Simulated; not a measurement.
# Calculated records

### I(V) of Tc(0001) + 1 layer Al(111) / 5.0 Å vacuum / Tc(0001)

The cell holds 25 atoms: 24 Tc and 1 Al. Its edges and angles: a = 2.740 Å, b = 2.740 Å, c = 69.753 Å, α = 90.0°, β = 90.0°, γ = 120.0°. It derives from Tc and Al. Regions: left lead, 13 atoms (12 Tc and 1 Al); right lead, 12 atoms (12 Tc). Vacuum lies along c.

| Quantity | Value |
| --- | --- |
| method | plane-wave DFT, PBE, PAW files; density and current solved under bias between two reservoirs (Landauer), atoms on ideal sites; PAW set dft+soft_1 (and 1 further level or step) |
| program | unnamed code |
| settings of one run | cutoff 500 eV, 8×8×1 k-mesh, Fermi-Dirac occupations, smearing width 0.1 eV, lead face Tc(0001), overlayer Al(111), overlayer layers 1, gap 5 A, plane to plane, PAW set dft+soft 1 |
| cost | 1 run, 24 min in all on 4 threads of Arm Neoverse V1, shared host (the runs of this entry) |
| notes | The program’s warnings: xc potential rough in thin density. |
| conductance at 0 V | 3.9e13 S/m² |
| current density at -1 V | -5.89e13 A/m² |
| current density at -0.5 V | -1.93e13 A/m² |
| current density at 0.5 V | 1.64e13 A/m² |
| current density at 1 V | 5.42e13 A/m² |
| voltage drop at 1 V | 0.939 V |

The junction passes 5.4e13 A/m² at 1 V and has a conductance of 3.9e13 S/m² at 0 V. With 0.032 G0 per surface cell the junction is in the tunnelling regime.

[Hosts, paths, dates, database ids (printed as entryN), source tags and the programs' standing remarks are cut or masked in the printed files.]
